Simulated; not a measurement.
**Bands, cutoff and cost in G0W0 for Ga2O3 (C2/m)**

Aim: see how the G0W0 gap of Ga2O3 (C2/m) on r2SCAN moves with empty bands and screening cutoff, and what each rung costs.

Program: an electronic-structure code. Level of theory: G0W0 on r2SCAN, plane waves, PAW. Results are calculated unless marked as measured.

## 1. The structure

Symmetry: C2/m, No. 12, monoclinic system. Conventional cell: a = 12.214 Å, b = 3.037 Å, c = 5.798 Å, α = 90.00°, β = 103.83°, γ = 90.00°. Nearest to Ga lie 4 O at 1.83 to 1.86 Å. Nearest to Ga lie 6 O at 1.94 to 2.07 Å. Nearest to O lie 3 Ga at 1.83 to 1.94 Å. Nearest to O lie 4 Ga at 1.86 to 2.07 Å. Nearest to O lie 3 Ga at 1.83 to 1.94 Å. Farther neighbours and most contacts between anions are not listed.

Coordinates:

```cif
data_structure
_symmetry_space_group_name_H-M 'C2/m'
_symmetry_Int_Tables_number 12
_cell_length_a 12.2140
_cell_length_b 3.0371
_cell_length_c 5.7981
_cell_angle_alpha 90.000
_cell_angle_beta 103.830
_cell_angle_gamma 90.000
_cell_volume 208.85
loop_
_atom_site_label
_atom_site_type_symbol
_atom_site_symmetry_multiplicity
_atom_site_Wyckoff_symbol
_atom_site_fract_x
_atom_site_fract_y
_atom_site_fract_z
_atom_site_occupancy
Ga1 Ga 4 i 0.09050 0.00000 0.79460 1
Ga2 Ga 4 i 0.15866 0.50000 0.31402 1
O1 O 4 i 0.16450 0.00000 0.10980 1
O2 O 4 i 0.17330 0.00000 0.56320 1
O3 O 4 i 0.49590 0.00000 0.25660 1
```

The cell and positions come from the Crystallography Open Database and are kept as given unless a step says otherwise. The default PAW set here is soft_2. Its files were made with PBE.

## 2. 94 empty bands, screening to 54 eV

Now the one-shot GW correction: screening in the RPA, then the self-energy of the levels asked for.

input.yaml reads:

```yaml
crystal:
  lattice:
    - [6.107, -1.51855, 0.0]
    - [6.107, 1.51855, 0.0]
    - [-1.3859888959, 0.0, 5.630008738]
  atoms:
    - { symbol: Ga, position: [0.0905, 0.0905, 0.7946] }
    - { symbol: Ga, position: [0.9095, 0.9095, 0.2054] }
    - { symbol: Ga, position: [0.65866, 0.65866, 0.31402] }
    - { symbol: Ga, position: [0.34134, 0.34134, 0.68598] }
    - { symbol: O, position: [0.1645, 0.1645, 0.1098] }
    - { symbol: O, position: [0.8355, 0.8355, 0.8902] }
    - { symbol: O, position: [0.1733, 0.1733, 0.5632] }
    - { symbol: O, position: [0.8267, 0.8267, 0.4368] }
    - { symbol: O, position: [0.4959, 0.4959, 0.2566] }
    - { symbol: O, position: [0.5041, 0.5041, 0.7434] }
kpoints:
  mp_grid: { grid: [6, 6, 4] }
hamiltonian:
  xc: r2scan
scf:
  occupations: { method: fixed }
gw:
  n_empty_bands: 94
  ecut_chi: 54
  qp_bands: [v3, c3]
  qp_kpoints: band_edges
  screening: { model: contour_deformation }
```

Launch:

```
$ dft run input.yaml --threads 3 --pin off --max-ram 92160MiB --backend cuda --events-out ev --progress --plain --runs-dir out --devices 1 --max-vram 13GiB  # rebuilt from the run's record
```

Numbers of over 12 decimals in the logs are rounded to 6 here.

What it wrote:

```text
GPUs: using 1 of 1 available (devices: 1).
Engine: dft, x86_64-unknown-linux-gnu
Pseudopotentials: kind: paw
Pseudopotential: Ga, paw, valence charge 13, recommended cutoff 500 eV (meta_gga), Ga.paw
Pseudopotential: O, paw, valence charge 6, recommended cutoff 500 eV (meta_gga), O.paw
Functional definition: r2SCAN
  parameter k0 = 0.174
  parameter k1 = 0.065
  parameter a1 = 4.9479
  exchange = r2scan_x(k0 = k0, k1 = k1, a1 = a1)
  correlation = r2scan_c
device memory: the entry about to start is reckoned to put 3.5 GiB on a device that reports 28.9 GiB free (of which the cap on the GPU budget leaves the run 13.0 GiB)
GPU FFT provider: cuFFT
GPU libraries: cuBLAS 13.8.2, cuFFT 12.4.0, cuSOLVER 12.3.4
Crystal: 10 atoms, lattice volume = 104.423 Å³
Basis set: ecut = 500 eV, 2661 PW (Γ), exchange–correlation on 192×192×180 points (64 copies of the dense FFT grid, shifted against one another)
Bands: 54, of which v1, the nominal top of the filled ones, is band 44 counted from 1 (43 counted from 0)
Symmetry: 4 space group operations
Space group: C2/m (ITA 12), of the structure as read, at distance tolerance 4.7e-5 Å
k-points: 47 of 144
Non-local potential: Ga, projectors of the file, l = 0: 2, l = 1: 2, l = 2: 3, l = 3: 1
Non-local potential: O, projectors of the file, l = 0: 2, l = 1: 2, l = 2: 1
PAW form: soft (Blöchl's): semilocal exchange-correlation on the pseudo side does not see the compensation charge
PAW frozen core: Ga, regenerated for the run's functional (the file was generated under x = pbe(κ = 0.804, μ = 0.219515), c = pbe(β = 0.066725))
PAW frozen core: O, regenerated for the run's functional (the file was generated under x = pbe(κ = 0.804, μ = 0.219515), c = pbe(β = 0.066725))
PAW one-centre angular grid: Ga, 590 points (default); XC on 160 Gauss nodes
PAW one-centre angular grid: O, 302 points (default); XC on 160 Gauss nodes
Initial density: superposition of atomic densities (neutral atoms: chi_scale 0, normalization atom), corrected by the library's trained network
Initial wavefunctions: pseudopotential atomic-orbital guess
GPU buffer pool allocated for 103680 grid points (all kernels)
GPU transforms: local potential: pruned to the plane-wave sphere, on 45×45×45; band sums: pruned to the plane-wave sphere, on 48×48×45
Functional: x = r2scan, c = r2scan; τ floored in thin density (d = 2e-4 eV/Å³)
SCF iter   1: F=—  HF=-18577.669606 eV  |F-HF|=—  |Δ(HF+E_count)|=         —  Δρ=1.36e-2  dr2=8.51e-2  dr2_τ=4.04e-1  ethr=1.77e-3  ⟨swp⟩=4.9  Hψ=8122  notcnv=0  defer=372
preconditioner: auto → Resta (q_TF=auto, 2.652 Å⁻¹)  ε∞=4.2  [insulator: Δε(μ)=3.110 eV  Ē_g=19.003 eV  n_scr=34 (ndim 8)  ℏωp=34.1 eV  f_vac=0.014  ε∞_Penn≈4.2]
SCF iter   2: F=—  HF=-18577.838841 eV  |F-HF|=—  |Δ(HF+E_count)|=   1.69e-1  Δρ=6.71e-3  dr2=2.58e-2  dr2_τ=9.93e-4  ethr=9.67e-5  ⟨swp⟩=3.0  Hψ=5206  notcnv=0  defer=376
SCF iter   3: F=—  HF=-18577.838452 eV  |F-HF|=—  |Δ(HF+E_count)|=   3.90e-4  Δρ=3.49e-3  dr2=4.30e-3  dr2_τ=5.05e-4  ethr=2.93e-5  ⟨swp⟩=3.0  Hψ=4397  notcnv=0  defer=376
SCF iter   4: F=—  HF=-18577.838036 eV  |F-HF|=—  |Δ(HF+E_count)|=   4.15e-4  Δρ=5.08e-4  dr2=1.81e-4  dr2_τ=5.68e-5  ethr=4.89e-6  ⟨swp⟩=2.0  Hψ=4235  notcnv=0  defer=376
SCF iter   5: F=—  HF=-18577.838097 eV  |F-HF|=—  |Δ(HF+E_count)|=   6.09e-5  Δρ=1.54e-4  dr2=1.29e-5  dr2_τ=1.82e-6  ethr=2.05e-7  ⟨swp⟩=2.1  Hψ=3497  notcnv=0  defer=224
SCF iter   6: F=—  HF=-18577.838113 eV  |F-HF|=—  |Δ(HF+E_count)|=   1.64e-5  Δρ=5.34e-5  dr2=2.27e-6  dr2_τ=3.15e-7  ethr=1.47e-8  ⟨swp⟩=2.0  Hψ=4423  notcnv=0  defer=187
SCF iter   7: F=—  HF=-18577.838113 eV  |F-HF|=—  |Δ(HF+E_count)|=   6.70e-7  Δρ=1.30e-5  dr2=1.56e-7  dr2_τ=1.07e-8  ethr=2.58e-9  ⟨swp⟩=2.0  Hψ=4385  notcnv=0  defer=187
SCF iter   8: F=-18577.838113 eV  HF=-18577.838113 eV  |F-HF|=1.57e-8  |Δ(HF+E_count)|=   1.15e-7  Δρ=4.91e-6  dr2=2.50e-8  dr2_τ=1.60e-9  ethr=1.14e-10  ⟨swp⟩=10.2  Hψ=9846  notcnv=0
SCF 1 converged in 8 iterations: F = -18577.838113 eV  dr2 = 2.50e-8
  greatest PAW one-centre occupation: 0.997 electrons in one spin orbital (limit 2), on the Ga atom at site 3 (counted from 0), in its partial waves of l = 2
device memory: the entry about to start is reckoned to put 4.0 GiB (of the 4.2 GiB reckoned in all, the device holds 0.2 GiB already) on a device that reports 28.1 GiB free (of which the cap on the GPU budget leaves the run 12.9 GiB)
NSCF: frozen V_eff on 47 k-points
the band table was solved once the SCF had ended and its energy, with any forces and stress, was formed, with the checks that follow a solve (10024 applications of the Hamiltonian). They found nothing against the state; the energy, forces and stress were not computed again (output.eigenvalues in the input reference)
device memory: the entry about to start is reckoned to put 2.7 GiB on a device that reports 30.0 GiB free (of which the cap on the GPU budget leaves the run 13.0 GiB)
NSCF: frozen V_eff on 47 k-points
G₀W₀ screening: q 1/47
[... further progress lines ...]
device memory: the entry about to start is reckoned to put 0.8 GiB on a device that reports 27.5 GiB free (of which the cap on the GPU budget leaves the run 13.0 GiB)
NSCF: frozen V_eff on 1 k-points
device memory: the entry about to start is reckoned to put 0.8 GiB on a device that reports 40.9 GiB free (of which the cap on the GPU budget leaves the run 13.0 GiB)
NSCF: frozen V_eff on 1 k-points
device memory: the entry about to start is reckoned to put 0.8 GiB on a device that reports 40.9 GiB free (of which the cap on the GPU budget leaves the run 13.0 GiB)
NSCF: frozen V_eff on 1 k-points
SCF converged after 8 iterations
Free energy (F): -18577.838113 eV
Harris-Foulkes:  -18577.838113 eV  (|F-HF|=1.57e-8)
Internal energy: -18577.838113 eV  (E = F + TS)
E sigma→0 (E₀):  -18577.838113 eV
Fermi energy:    7.760477 eV
--- Per-component energies (eV) ---
  E_band       = -151.287869
  E_kinetic    = 1525.662590
  E_local      = -9105.876055  (includes V_loc(G=0)·N_el)
  E_nonlocal   = 2029.775865
  E_hartree    = 4101.654093
  E_xc         = -684.276109
  E_vxc        = -863.632362  (∫ρ·V_xc dr)
  E_paw        = -9017.207008  (= ΣΔE_a)
  E_vpaw       = -1992.257051  (= ΣTr[D̂ρ^β])
  E_aug_tail   = 0.006025  (compensation charges beyond the density's cutoff)
  E_vtau       = 51.719040  (kinetic-family band-sum trace: ∫τ·v_τ [+ j·A + Jᵃ·Aᵃ] dr)
  E_ewald      = -7424.773589
  E_core_change = -2.803925  (= ΣΔE_core)
  E_smearing   = -0.000000  (= −TS)
  E_closure    = -0.000000  (closes the sum)
  Σ components = -18577.838113   (vs F -18577.838113, Δ=0.00e0)
--- Band table (eV; the first three rows and the last of 47) ---
  k-point 0: bands = [... 40 lower, 7.1189, 7.2926, 7.4918, 7.7448, 10.8601, 14.2332, 15.2380, 15.3812, ... 6 higher]
  k-point 1: bands = [... 40 lower, 7.1382, 7.2286, 7.2955, 7.5078, 11.7641, 14.3915, 15.1071, 15.4712, ... 6 higher]
  k-point 2: bands = [... 40 lower, 7.1118, 7.1539, 7.2981, 7.4617, 13.2521, 13.3629, 15.3153, 15.8351, ... 6 higher]
  k-point 46: bands = [... 40 lower, 7.1537, 7.1764, 7.1840, 7.7605, 13.6932, 13.8060, 14.8150, 15.1322, ... 6 higher]
--- G₀W₀: contour deformation, 6 samples at zero and on the imaginary axis and 2 off it, 144 q-points, 94 empty bands' worth ---
  eigenvalues of the whole cell's RPA ε∞ on this k-mesh (on a slab, of 1 + 4πα/V) = 3.4628, 3.5713, 3.5928; static W/v taken at q = 0 is 0.279641
  gw.qp_kpoints: band_edges: 45 of 47 stored k-points solved, in 1 pass; an edge of the gap read off the rows below is read off those points alone
    valence top: of the k-points left out ik 28 came nearest to being solved in a further pass, in band 44 (counted from 1, as in the quasiparticle table): it holds the edge there only if its correction is more favourable than any solved in that band by at least 0.627 eV; those differ by 0.169 eV
    conduction bottom: of the k-points left out ik 28 came nearest to being solved in a further pass, in band 45 (counted from 1, as in the quasiparticle table): it holds the edge there only if its correction is more favourable than any solved in that band by at least 4.633 eV; those differ by 0.539 eV
    ik  band        ε_KS         Σx   Σc(E_QP)       V_xc       Z   E_QP_lin       E_QP  E_QP is
     0    42      7.2926   -27.2652     4.9451   -21.9255  0.7871     6.8963     6.8980  root
     0    43      7.4918   -27.3083     4.8033   -22.1515  0.7892     7.1370     7.1383  root
     0    44      7.7448   -27.7773     4.9069   -22.5099  0.7915     7.3828     7.3842  root
     0    45     10.8601   -11.8185    -3.3054   -16.2166  0.8503    11.9600    11.9527  root
     0    46     14.2332   -11.2816    -3.7559   -16.5975  0.8342    15.8161    15.7933  root
     0    47     15.2380    -9.3996    -3.7761   -14.4207  0.8415    16.4966    16.4830  root
     1    42      7.2286   -28.2939     4.5962   -23.3186  0.7945     6.8480     6.8495  root
     1    43      7.2955   -26.8200     4.9691   -21.3771  0.7871     6.8191     6.8217  root
     1    44      7.5078   -27.2291     4.8909   -21.9628  0.7871     7.1308     7.1324  root
     1    45     11.7641   -12.8726    -3.0929   -17.2103  0.8420    13.0192    13.0090  root
     1    46     14.3915   -11.7208    -3.7541   -17.0787  0.8303    16.0208    15.9951  root
     1    47     15.1071   -12.2424    -3.8265   -17.7236  0.8300    16.7900    16.7618  root
     2    42      7.1539   -27.7947     4.7103   -22.7633  0.7919     6.8317     6.8328  root
     2    43      7.2981   -28.3617     4.5707   -23.4246  0.7953     6.9302     6.9316  root
     2    44      7.4617   -27.1357     4.9820   -21.7392  0.7848     7.0451     7.0471  root
     2    45     13.2521   -13.0044    -3.3848   -17.8447  0.8346    14.7258    14.7076  root
     2    46     13.3629   -12.6537    -3.3597   -17.5009  0.8322    14.8704    14.8503  root
     2    47     15.3153   -11.9280    -3.9309   -17.5365  0.8278    17.0239    16.9928  root
     3    42      7.1355   -26.7718     4.9811   -21.3453  0.7846     6.6878     6.6902  root
     3    43      7.3542   -27.1636     4.9061   -21.8537  0.7867     6.9485     6.9504  root
     3    44      7.7334   -27.8435     4.9514   -22.5080  0.7910     7.3478     7.3493  root
     3    45     12.1731   -12.7775    -3.1854   -17.2791  0.8401    13.5014    13.4894  root
     3    46     14.6569   -11.1986    -3.8381   -16.6205  0.8308    16.2658    16.2407  root
     3    47     15.6831   -12.3953    -3.9940   -18.1962  0.8270    17.5257    17.4900  root
[...]
45    46     13.8264   -12.6231    -3.5166   -17.6842  0.8307    15.3933    15.3709  root
    45    47     14.6370    -9.7471    -3.7898   -14.8145  0.8437    15.9286    15.9145  root
    46    42      7.1764   -27.2784     4.8768   -22.0223  0.7891     6.7955     6.7971  root
    46    43      7.1840   -28.3056     4.6288   -23.2878  0.7938     6.7935     6.7951  root
    46    44      7.7605   -27.2202     5.0084   -21.8467  0.7871     7.3939     7.3954  root
    46    45     13.6932   -12.7411    -3.5089   -17.7845  0.8342    15.2486    15.2277  root
    46    46     13.8060   -11.9909    -3.5556   -17.0455  0.8318    15.3261    15.3050  root
    46    47     14.8150   -12.1727    -3.8193   -17.5364  0.8279    16.3842    16.3593  root
```

It took 2.4 min on 1 × NVIDIA H100 80GB HBM3 (shared by 6 runs) with 3 threads of AMD EPYC 7R13 (Zen 3), shared host; peak memory 1.8 GiB.

Numbers from this step:

| Quantity | Value |
| --- | --- |
| bands summed | 138 |
| RPA ε∞ on this mesh (eigenvalues) | 3.463, 3.571, 3.593 |
| plane waves in the screening matrix | 97 |
| q-points in the mesh | 144 |
| G0W0 gap on the mesh | 4.557 eV |
| k of the valence top | -0.5, -0.5, -0.5 |
| k of the conduction bottom | 0, 0, 0 |
| starting gap on the mesh | 3.100 eV |
| Z at the valence top | 0.7871 |
| Z at the conduction bottom | 0.8503 |
| least direct G0W0 gap on the computed points | 4.569 eV |

The gap on the mesh goes from 3.10 eV to 4.56 eV, a correction of +1.46 eV. Between the two edge states, bare exchange in place of the xc potential would open the gap by 9.77 eV, and correlation takes back 8.31 eV.

## 3. 266 empty bands, screening to 108 eV

Another rung: the empty bands reach about as high as the screening cutoff, so the two stay in balance.

Changes to input.yaml since step 2:

```diff
@@ -23,4 +23,4 @@
 gw:
-  n_empty_bands: 94
-  ecut_chi: 54
+  n_empty_bands: 266
+  ecut_chi: 108
   qp_bands: [v3, c3]
```

What it wrote:

```text
GPUs: using 1 of 1 available (devices: 1).
[...]
GPU FFT provider: cuFFT
GPU libraries: cuBLAS 13.8.2, cuFFT 12.4.0, cuSOLVER 12.3.4
Crystal: 10 atoms, lattice volume = 104.423 Å³
Basis set: ecut = 500 eV, 2661 PW (Γ), exchange–correlation on 192×192×180 points (64 copies of the dense FFT grid, shifted against one another)
Bands: 54, of which v1, the nominal top of the filled ones, is band 44 counted from 1 (43 counted from 0)
Symmetry: 4 space group operations
[...]
k-points: 47 of 144
[...]
GPU buffer pool allocated for 103680 grid points (all kernels)
[...]
SCF iter   1: F=—  HF=-18577.669606 eV  |F-HF|=—  |Δ(HF+E_count)|=         —  Δρ=1.36e-2  dr2=8.51e-2  dr2_τ=4.04e-1  ethr=1.77e-3  ⟨swp⟩=4.9  Hψ=8122  notcnv=0  defer=372
[...]
SCF iter   8: F=-18577.838113 eV  HF=-18577.838113 eV  |F-HF|=1.57e-8  |Δ(HF+E_count)|=   1.15e-7  Δρ=4.91e-6  dr2=2.50e-8  dr2_τ=1.60e-9  ethr=1.14e-10  ⟨swp⟩=10.2  Hψ=9846  notcnv=0
SCF 1 converged in 8 iterations: F = -18577.838113 eV  dr2 = 2.50e-8
[...]
NSCF: frozen V_eff on 47 k-points
[...]
G₀W₀ screening: q 1/47
[... further progress lines ...]
[...]
SCF converged after 8 iterations
Free energy (F): -18577.838113 eV
[...]
Internal energy: -18577.838113 eV  (E = F + TS)
E sigma→0 (E₀):  -18577.838113 eV
Fermi energy:    7.760477 eV
[...]
--- Band table (eV; the first three rows and the last of 47) ---
  k-point 0: bands = [... 40 lower, 7.1189, 7.2926, 7.4918, 7.7448, 10.8601, 14.2332, 15.2380, 15.3812, ... 6 higher]
  k-point 1: bands = [... 40 lower, 7.1382, 7.2286, 7.2955, 7.5078, 11.7641, 14.3915, 15.1071, 15.4712, ... 6 higher]
  k-point 2: bands = [... 40 lower, 7.1118, 7.1539, 7.2981, 7.4617, 13.2521, 13.3629, 15.3153, 15.8351, ... 6 higher]
  k-point 46: bands = [... 40 lower, 7.1537, 7.1764, 7.1840, 7.7605, 13.6932, 13.8060, 14.8150, 15.1322, ... 6 higher]
[...]
0    42      7.2926   -27.2652     4.7471   -21.9255  0.7819     6.6961     6.7000  root
     0    43      7.4918   -27.3083     4.6026   -22.1515  0.7836     6.9344     6.9377  root
     0    44      7.7448   -27.7773     4.7127   -22.5099  0.7857     7.1869     7.1901  root
     0    45     10.8601   -11.8185    -3.4993   -16.2166  0.8457    11.7633    11.7588  root
     0    46     14.2332   -11.2816    -4.1087   -16.5975  0.8306    15.4528    15.4404  root
     0    47     15.2380    -9.3996    -4.0762   -14.4207  0.8394    16.1901    16.1829  root
     1    42      7.2286   -28.2939     4.4112   -23.3186  0.7887     6.6613     6.6645  root
     1    43      7.2955   -26.8200     4.7892   -21.3771  0.7823     6.6369     6.6418  root
[...]
46    44      7.7605   -27.2202     4.8079   -21.8467  0.7816     7.1914     7.1949  root
    46    45     13.6932   -12.7411    -3.8189   -17.7845  0.8295    14.9297    14.9176  root
    46    46     13.8060   -11.9909    -3.8543   -17.0455  0.8272    15.0185    15.0063  root
    46    47     14.8150   -12.1727    -4.1436   -17.5364  0.8236    16.0490    16.0350  root
```

It took 4.9 min on 1 × NVIDIA H100 80GB HBM3 (shared by 6 runs) with 3 threads; peak memory 2.7 GiB.

Numbers from this step:

```
bands summed                                 : 310
RPA ε∞ on this mesh (eigenvalues)            : 3.458, 3.569, 3.589
plane waves in the screening matrix          : 275
q-points in the mesh                         : 144
G0W0 gap on the mesh                         : 4.564 eV
k of the valence top                         : -0.5, -0.5, -0.5
k of the conduction bottom                   : 0, 0, 0
starting gap on the mesh                     : 3.100 eV
Z at the valence top                         : 0.7816
Z at the conduction bottom                   : 0.8457
least direct G0W0 gap on the computed points : 4.569 eV
```

Against the run with 6×6×4 mesh, 94 empty bands, screening to 54 eV, the gap moves by +0.007 eV.

(Continued in part 2 of 2.)

[Paths, hosts, dates, memory and timing lines, banners, echoed tables and standing remarks are left out of the program output.]

[Logs are printed without paths, hosts, clocks, repeated set-up lines and the standing remarks that a program may print on its own settings, such as how far it seeks lower states.]

[Runs of the session that timed out or met a known fault of the program may be left out.]

[Cells called generated may have been cut or substituted from an entry of the Crystallography Open Database or the Materials Project.]

[Hosts, paths, dates, database ids (printed as entryN), source tags and the programs' standing remarks are cut or masked in the printed files.]
